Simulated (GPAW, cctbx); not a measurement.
# ZnSb2Pt6: deformation density and structure factors from DFT

Aim: compute the bonding part of the density of ZnSb2Pt6, find which reflections carry it, and see how it biases an ordinary refinement.

The start was made by putting kin elements into a known structure type; the compound need not exist, or be stable, in this form. All numbers below are calculated.

**1. Find the equilibrium geometry**

The density hangs on the geometry, so cell and atoms are relaxed first, with the symmetry held. The cutoff is set higher than for the density because stress converges slowly with plane waves.

Settings: GPAW 26.7.0, PBE, 570 eV, 6×3×3 k-points (along the axes of the calculation cell), Fermi–Dirac width 0.1 eV, BFGS to 0.03 eV/Å.

```text
cell
1.0
     0.000000000    0.000000000    3.411000000
     7.229000000    0.000000000    0.000000000
    -3.614500000    6.260497644    0.000000000
Pt Sb Zn
6 2 1
Direct
0.000000000 0.401900000 0.401900000
0.000000000 0.000000000 0.598100000
0.000000000 0.598100000 0.000000000
0.500000000 0.761500000 0.761500000
0.500000000 0.000000000 0.238500000
0.500000000 0.238500000 0.000000000
0.500000000 0.666666667 0.333333333
0.500000000 0.333333333 0.666666667
0.000000000 0.000000000 0.000000000
```

```console
$ OMP_NUM_THREADS=1 mpirun -n 4 gpaw python run.py > gpaw.log
```

```text
BFGS:    0      -49.837425        2.267051
BFGS:    1      -50.059367        1.843666
BFGS:    2      -50.653460        0.693614
BFGS:    3      -50.748939        0.711267
...
BFGS:   17      -50.912266        0.060650
BFGS:   18      -50.913120        0.031860
BFGS:   19      -50.913681        0.014496
cell  3.5239 7.1028 7.1028  120.00 90.00 90.00
volume 153.961 A^3, largest force 0.015 eV/A, largest stress 0.05 GPa
```

After 19 steps the volume has changed by -0.3 % and the energy by -1.076 eV; the largest stress left is 0.05 GPa. It took 10 min on 4 cores of Arm Neoverse V2 (shared host), peak memory 1.7 GiB.

Relaxed structure: P-62m (no. 189), a = 7.1028 Å, b = 7.1028 Å, c = 3.5239 Å, α = 90.00°, β = 90.00°, γ = 120.00°.

```
atom  mult.       x       y    z
 Pt1      3  0.3735  0.3735    0
 Pt2      3  0.7283  0.7283  1/2
 Sb1      2     2/3     1/3  1/2
 Zn1      1       0       0    0
```

**2. The all-electron density**

X-rays see the whole electron density, so the PAW density is rebuilt with its core regions. Subtracting spherical free atoms from the same code cancels the cores and leaves the deformation density Δρ, the part due to bonding.

Settings: PBE, 450 eV, 7×4×4 k-points (along the axes of the calculation cell), Fermi–Dirac width 0.1 eV; primitive cell of 9 atoms.

```console
$ OMP_NUM_THREADS=1 mpirun -n 4 gpaw python run.py > gpaw.log
```

```text
|iter:   1|       0s |  -51.921976 | +0.72 |       |
|iter:   2|       3s |  -51.906554 | -0.76 | -1.34 |
|iter:   3|       5s |  -51.289877 | -0.73 | -1.39 |
...
|iter:  13|      32s |  -50.663487c| -6.34 | -5.38c|
|iter:  14|      35s |  -50.663487c| -6.93 | -6.10c|
|iter:  15|      37s |  -50.663487c| -7.73c| -6.36c|
```

```text
grid (36, 70, 70)  electrons 600.000  moved by bonding 1.931 e
deformation density beyond 0.5 A of the nuclei: max 0.172, min -0.222 e/A^3
atom        x       y       z   Voronoi charge  moment
Pt1    0.0000  0.3735  0.3735     -0.037       0.00
Pt2    0.0000  1.0000  0.6265     -0.037       0.00
Pt3    0.0000  0.6265  0.0000     -0.037       0.00
Pt4    0.5000  0.7283  0.7283     -0.023       0.00
Pt5    0.5000  0.0000  0.2717     -0.023       0.00
Pt6    0.5000  0.2717  0.0000     -0.023       0.00
Sb7    0.5000  0.6667  0.3333      0.098       0.00
Sb8    0.5000  0.3333  0.6667      0.098       0.00
Zn9    0.0000  0.0000  0.0000     -0.014       0.00
mean inner potential of superposed free atoms 28.878 V
total magnetic moment 0.000 muB
```

Deformation density in a plane through the shortest contact of the Pt atom at the origin, in 0.01 e/Å³ (clipped at ±99); x from -1.6 to 4.2 Å, y from 2.4 down to -2.4 Å:

```text
  0   3   1  -6   .   .  -6  -4   2   2   2   2   2   1   2   9
  1   2   1  -4  -6  -6  -6  -1   2   2   2   2   2  -1  -3   .
  0   1   1   1   1   0   0   1   2   2   2   3   3   0  -6   .
  1   1   1   2   3   3   2   2   2   2   1   1   3   3   2  -3
  1   1  -1   2  -1   1   0   2   1  -1  -4  -5  -3   2   3  -1
  2   0  -1   7   .   1   2   2   2  -5  -4   .  -7  -3   3   3
  2   1  -3   .   .   .  -4   2   2  -5   .   .   .  -5   1   3
  3   2   0   1   .   8   3   2   2  -5  -6   .  -6  -4   1   2
  2   2   0   0  -3   0  -1   2   1  -1  -4  -4  -4   0   2   2
  0   1   2   2   0   0   1   1   2   2   3   3   2   2   2   2
  0   1   2   2   2   1   1   1   1   1   1   1   2   2   2   1
  0   0  -2  -3  -1   1   1   1  -1   5  -7  -2   1   2   2  -3
  0   9  -3  -7  -1  -1   2   1  -2   2   .   .  -2   1   2  -5
```

Atoms in or within 0.15 Å of the plane: Pt (0.0, 0.0), Zn (2.6, 0.0) Å. Dots mark points within about 0.45 Å of a nucleus; large values next to them are atomic features.

Pt gains most (-0.03 e) and Sb loses most (+0.10 e), in averages over each element's sites; Pt is the most electronegative element, but the order of the others doesn't follow electronegativity. Such charges fall far short of formal ones, since overlapping free atoms already put density on their neighbours. Along the shortest contact from the Pt atom at the map's origin, Pt–Zn at 2.61 Å, Δρ is +0.04 e/Å³ at the midpoint: little piles up between the atoms, as is usual in a metallic crystal, which this run finds. At the midpoints of other shortest contacts it is +0.07 (Pt–Sb, 2.61 Å) and +0.04 (Pt–Pt, 2.96 Å) e/Å³. Point values carry grid noise of about 0.01 e/Å³. The run needed 15 iterations, 49 s.

**3. Structure factors**

The Fourier components of Δρ, added to those of the free atoms, give the static X-ray structure factors; the Mott–Bethe relation turns them into the Fourier components V of the potential that fast electrons feel.

```text
static structure factors of the conventional cell: F in electrons, V (Mott-Bethe) in volts
   h  k  l      d  |F| table  |F| free   |F| DFT   change   |V| free  |V| DFT  change %
   1  0  0  6.1512     4.838     4.837     4.868    0.031     0.357    0.392      9.9
   1  1  0  3.5514    73.973    73.777    73.910    0.133     0.991    0.951     -4.0
   0  0  1  3.5239    62.739    62.774    62.685   -0.089     3.411    3.444      1.0
   2  0  0  3.0756    15.050    15.091    15.082   -0.010     0.854    0.856      0.3
   1  0  1  3.0577     9.392     9.343     9.349    0.006     0.627    0.629      0.3
   1  1  1  2.5014   317.861   317.706   317.228   -0.478    10.685   10.773      0.8
   2  1  0  2.3249   180.779   180.707   180.356   -0.351     5.873    5.930      1.0
   2  0  1  2.3172   186.559   186.395   185.984   -0.412     6.708    6.774      1.0
   3  0  0  2.0504   366.364   366.027   365.271   -0.756    12.180   12.274      0.8
   2  1  1  1.9406   111.511   111.332   111.066   -0.266     3.874    3.904      0.8
   2  2  0  1.7757    66.954    66.903    66.943    0.040     1.666    1.670      0.2
   3  0  1  1.7722    12.004    12.172    12.296    0.125     0.797    0.785     -1.5
   0  0  2  1.7619   452.619   452.050   451.560   -0.490    13.674   13.719      0.3
   3  1  0  1.7060   107.134   107.014   106.933   -0.081     2.987    2.994      0.2
```

The largest X-ray change is -0.76 e on 300, 0.2 % of |F|. For electrons V goes as (Z − F)/g², so a change of F counts against Z − F, which is small at low angle and wherever the atoms' terms cancel: |V| of 100 moves by +9.9 % (0.36 to 0.39 V) against +0.6 % in |F|. The last three rows still change by up to 0.49 e; the table stops while the angles are still low. The tabulated Hartree–Fock atoms differ from the free DFT atoms by up to 0.57 e, so the choice of reference atom matters too.

**4. Which functional?**

The same geometry is run with other functionals, to see whether the bonding signal is larger than the spread between approximations. Free atoms are LDA for LDA and PBE otherwise; meta-GGAs and hybrids keep PBE cores. Any other changed setting is in the row's label.

| run | ΔF 300 (e) | ΔF 111 (e) | ΔF 201 (e) | q(Pt) (e) | moved (e) | time |
| --- | --- | --- | --- | --- | --- | --- |
| PBE | -0.756 | -0.478 | -0.412 | -0.030 | 1.931 | 49 s |
| LDA | -0.765 | -0.478 | -0.412 | -0.031 | 1.893 | 45 s |
| r2SCAN | -0.669 | -0.319 | -0.339 | -0.044 | 1.841 | 1.9 min |

At the base's settings ΔF(300) spans -0.765 to -0.669 e, a spread of 13 % of the PBE value; over the three listed reflections the spread is at most 33 %, so the sign holds and the size hangs on the functional. Times are from shared hosts.

**5. What a spherical-atom refinement makes of it**

Routine crystallography fits spherical atoms. To see the bias, intensities are simulated from tabulated atoms plus the DFT change ΔF, so that bonding alone can misfit (7094 reflections of the full sphere, merged to the counts below, to 0.45 Å, 1.5 % proportional noise plus counting noise, assumed isotropic U as listed, Δρ smeared by the mean U) and refined with cctbx over different ranges.

```
                    range  data      R1  GooF  U Pt1 (true 0.0026)  U Pt2 (true 0.0026)  U Sb1 (true 0.003)  U Zn1 (true 0.0037)  largest shift (Å)  Δρ max, min (e/Å³)
                 all data   701  0.0041  0.95               0.0026               0.0026              0.0030               0.0037             0.0001         1.22, -0.63
 low resolution, d > 0.84   125  0.0035  1.00               0.0025               0.0026              0.0029               0.0037             0.0001         0.71, -0.35
     high order, d < 0.75   530  0.0043  0.94               0.0026               0.0026              0.0030               0.0037             0.0001         0.47, -0.52
occupancies free, d > 0.7   206  0.0036  0.98               0.0026               0.0026              0.0029               0.0036             0.0001         0.67, -0.41
```

With all data GooF is 0.95, so at this noise the bonding hardly shows; the top residual peak lies 1.76 Å from Zn and 1.76 Å from Zn. No U is off by more than 3 s.u. at low resolution. With Pt1 held at 1 and the scale free, the other occupancies refine to Pt2 0.999(0.002), Sb1 0.996(0.002) and Zn1 0.996(0.005), within three s.u. of full.

**6. Answer**

Bonding moves 1.93 e in the primitive cell of ZnSb2Pt6 and changes the structure factors of the conventional cell in the table above by at most 0.76 e (300, 0.2 %), and among reflections above 2 % of the strongest by up to 1.0 % (301). The shortest bond, Pt–Zn, has Δρ = +0.04 e/Å³ at its midpoint, with no localised bond charge. At the base's settings ΔF(300) spans -0.765 to -0.669 e, a spread of 13 % of the PBE value; over the three listed reflections the spread is at most 33 %, so the sign holds and the size hangs on the functional. With all data GooF is 0.95, so at this noise the bonding hardly shows. Limits: static density, frozen cores, no spin–orbit coupling.

[Outputs are excerpts: Python notices, other lines and further rows are left out; steps that failed or that the build refused (PBEsol, TPSS) are not shown.]

[Logs are printed without paths, hosts, clocks, repeated set-up lines and the standing remarks that a program may print on its own settings, such as how far it seeks lower states.]
